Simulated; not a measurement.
# Pb on Ru(0001), ontop start, 2x2 cell: work function, bands and core levels, part 3 of 3

Wanted: core-level shifts and unfolded surface bands for Pb on Ru(0001), ontop start, 2x2 cell.

DFT, PBE, plane-wave PAW, scalar-relativistic; PAW set soft_1 (the session's first sound run).

So far, work function, upper face (eV): step 2 (the clean face, PBE) 5.03; step 3 (relaxation, PBE) 4.15; step 4 (bands by layer, PBE) 4.17; step 5 (with spin–orbit coupling, PBE spin-orbit) 4.22.

### Step 8. Z+1 stand-in on atom 10

System of this step: Ru15RhPb. The cell holds 17 atoms: 1 Pb, 15 Ru and 1 Rh. Cell: a = 5.440 Å, b = 5.440 Å, c = 24.070 Å, α = 90.0°, β = 90.0°, γ = 60.0°. It derives from Ru. Regions: ad, 1 atom (1 Pb); L1, 4 atoms (4 Ru); L2, 4 atoms (4 Ru); L3, 4 atoms (1 Rh and 3 Ru); rest, 4 atoms (4 Ru). Vacuum lies along c.

The same swap on atom 10.

input.yaml

```yaml
crystal:
  lattice:
    - [5.44, 0.0, 0.0]
    - [2.72, 4.7111781966, 0.0]
    - [0.0, 0.0, 24.07]
  atoms:
    - { symbol: Pb, position: [0.1667554939, 0.1661852377, 0.6743351829] }
    - { symbol: Ru, position: [-0.0026293435, -0.002723626, 0.5763191906] }
    - { symbol: Ru, position: [0.5053107714, -0.0026977322, 0.5763276771] }
    - { symbol: Ru, position: [-0.0025675408, 0.5051557625, 0.5763365348] }
    - { symbol: Ru, position: [0.500049826, 0.4999818664, 0.5764043994] }
    - { symbol: Ru, position: [0.8344195116, 0.3327386185, 0.4895219179] }
    - { symbol: Ru, position: [0.332827055, 0.3327553178, 0.4895212809] }
    - { symbol: Ru, position: [0.8333395517, 0.833299776, 0.4874311217] }
    - { symbol: Ru, position: [0.3328424787, 0.8342818931, 0.4895281458] }
    - { symbol: Rh, position: [0.0, 0.0, 0.400498546] }
    - { symbol: Ru, position: [0.5, 0.0, 0.400498546] }
    - { symbol: Ru, position: [0.0, 0.5, 0.400498546] }
    - { symbol: Ru, position: [0.5, 0.5, 0.400498546] }
    - { symbol: Ru, position: [0.833333333, 0.333333333, 0.311591192] }
    - { symbol: Ru, position: [0.333333333, 0.333333333, 0.311591192] }
    - { symbol: Ru, position: [0.833333333, 0.833333333, 0.311591192] }
    - { symbol: Ru, position: [0.333333333, 0.833333333, 0.311591192] }
kpoints:
  mp_grid: { grid: [12, 12, 1] }
scf:
  occupations: { method: fermi_dirac, width: 0.05 }
  n_extra_bands: 16
hamiltonian:
  xc: pbe
  pseudopotentials: { kind: paw, paw: { folder: soft_1 } }
output:
  forces: true
  write_potential: true
  volumetric_format: []
efield:
  axis: 3
  dipole_correction: true
```

Started as:

```bash
$ dft run input.yaml --threads 8 --pin off --max-ram 40960MiB --backend cuda --events-out ev --progress --plain --runs-dir out
```

Run time: 6.6 s. Hardware: 1 × NVIDIA GB200 with 8 threads of Arm Neoverse V2, shared host; peak memory 1.6 GiB.

This step gave:

```yaml
free_energy: -106485.2080 eV
energy_at_zero_smearing: -106485.1243 eV
smearing_term_ts: 0.1673 eV
fermi_energy: 5.980 eV
```

### Step 9. Shifts from the Z+1 runs

An atom with a screened core hole acts like the next element, so the difference of two such total energies is the shift between the two sites; positive is more bound. Shifts count from the last listed atom of each element.

```csv
atom,region,replaced by,shell meant,free energy (eV),shift (eV)
Ru2,layer 1,Rh,3d,-106485.667,-0.46
Ru4,layer 1,Rh,3d,-106485.667,-0.46
Ru10,layer 3,Rh,3d,-106485.208,+0.00
```

The stand-in's nearest image is 5.4 Å away. The method gives no absolute levels and the same shift for every shell of an atom. Sites with equal energies can be equivalent by symmetry.

### Step 10. Other settings

This step: DFT, PBE, plane-wave PAW, scalar-relativistic; changed: scf.eigensolver.kind = "davidson", basis.precision = "f64", basis.ecutwfc = "25.7 Ry".

System of this step: Ru16Pb. The cell holds 17 atoms: 1 Pb and 16 Ru. Cell: a = 5.440 Å, b = 5.440 Å, c = 24.070 Å, α = 90.0°, β = 90.0°, γ = 60.0°. It derives from Ru. How the cell was made: adsorbate; added: Pb; site: ontop; coverage 0.25 monolayer; cell: 2x2; on one face. Regions: ad, 1 atom (1 Pb); L1, 4 atoms (4 Ru); L2, 4 atoms (4 Ru); L3, 4 atoms (4 Ru); rest, 4 atoms (4 Ru). Vacuum lies along c.

Other settings are tried.

input.yaml, as its differences from that of step 8:

```diff
@@ -15,3 +15,3 @@
     - { symbol: Ru, position: [0.3328424787, 0.8342818931, 0.4895281458] }
-    - { symbol: Rh, position: [0.0, 0.0, 0.400498546] }
+    - { symbol: Ru, position: [0.0, 0.0, 0.400498546] }
     - { symbol: Ru, position: [0.5, 0.0, 0.400498546] }
@@ -27,3 +27,4 @@
   occupations: { method: fermi_dirac, width: 0.05 }
-  n_extra_bands: 16
+  n_extra_bands: 17
+  eigensolver: { kind: davidson }
 hamiltonian:
@@ -35,2 +36,13 @@
   volumetric_format: []
+  dos:
+    projected:
+      site_lists:
+        adsorbate: [0]
+        layer_1: [1, 2, 3, 4]
+        layer_2: [5, 6, 7, 8]
+        layer_3: [9, 10, 11, 12]
+        other_layers: [13, 14, 15, 16]
+    de: 0.05
+    e_range: [-30, 12]
+    method: { smearing: { sigma: 0.15, scheme: gaussian } }
 efield:
@@ -38 +50,4 @@
   dipole_correction: true
+basis:
+  precision: f64
+  ecutwfc: "25.7 Ry"
```

Run time: 11 s. Hardware: 1 × NVIDIA GB200 with 8 threads; peak memory 1.5 GiB.

Residual by cycle:

cycle, log10 residual and a bar from the least value:
```
        1        1.6 ##############################
        2        1.6 ##############################
        3       -0.3 ########################
        4       -0.9 ######################
        5       -2.0 ##################
        6       -3.0 ###############
        7       -4.2 ###########
        8       -5.0 ########
        9       -5.8 ######
       10       -6.6 ###
       11       -7.6
```

The run finished with changed settings (scf.eigensolver.kind = "davidson", basis.precision = "f64" and basis.ecutwfc = "25.7 Ry"); it serves as a test.

The two runs compared:

```csv
quantity,this run,sound run,difference
free energy (eV),-105960.84,-105961.12,0.284
energy at zero smearing (eV),-105960.76,-105961.04,0.284
smearing term TS (eV),0.15675,0.15643,3.2e-4
Fermi energy (eV),5.9967,5.9949,0.00185
gap by band count (eV),-1.2048,-1.2028,-0.00191
share of occupied states in no projected shell (of the occupied states in the window),0.0119,0.0121,-2.0e-4
DOS at the Fermi level (states/eV/cell),19.489,19.456,0.0325
"work function, upper face (eV)",4.1657,4.1662,-5.0e-4
"work function, lower face (eV)",5.0979,5.1009,-0.00300
```

### Step 11. What came out

```json
{
  "work function": "4.17 eV (other face 5.10 eV)",
  "change from the clean face": "-0.87 eV",
  "Ru 4d centre of the filled part above −10 eV, from the plotted curve, layer 1": "-2.54 eV",
  "Ru 4d centre of the filled part above −10 eV, from the plotted curve, layer 3": "-3.14 eV",
  "Ru core shifts among the listed atoms, from the last listed one": "-0.46 to +0.00 eV"
}
```

**Reading.** The Fermi level of Pb on Ru(0001), ontop start, 2x2 cell lies 4.17 eV (other face 5.10 eV) below the vacuum, a change of -0.87 eV from the clean face. Only the strongest levels a point were stored, too few to count surface states. The group slid 1.6 Å sideways from its starting site. After relaxation Pb1 stands 2.36 Å above the top layer, bonded to 3 Ru atoms at 2.85 Å. The bare lower face differs from the lower face of the clean 1×1 slab by 0.02 eV, a measure of the error from mesh and slab. Core shifts by the Z+1 route: Ru -0.46 to +0.00 eV. Among the sites run, the most bound Ru 3d level is that of Ru10 (layer 3), bonded to 12 Ru; the least bound, 0.46 eV shallower, that of Ru4 (layer 1), tied with Ru2, bonded to 9 Ru and 1 Pb. At 21.2 eV the valence spectrum has its highest listed peaks within 10.8 eV at 1.9 eV (Ru 4d) and 4.1 eV (Ru 4d). At 1486.7 eV the valence spectrum has its highest listed peaks within 13 eV at 1.9 eV (Ru 4d) and 4.2 eV (Ru 4d), and the deeper Pb 5d line at 16.5 eV is higher still (without the spin–orbit splitting that a measurement shows). The shell named is the one with most of the intensity, cross sections included, not always the one with most states there. With spin-orbit coupling on, the work function moves from 4.17 to 4.22 eV. Semilocal functionals put filled localised shells such as Pb 5d too near the top of the filled states. The slab's own atoms span 6.4 Å, so bulk bands appear as a few quantum-well levels, and states of the two faces can mix.

[Logs are printed without paths, hosts, clocks, repeated set-up lines and the standing remarks that a program may print on its own settings, such as how far it seeks lower states.]

[Hosts, paths, dates, database ids (printed as entryN), source tags and the programs' standing remarks are cut or masked in the printed files.]

[Maps of the electrostatic potential energy from the program leave out the sawtooth potential of an applied field or a dipole correction, so their vacuum need not be flat; work functions include it.]
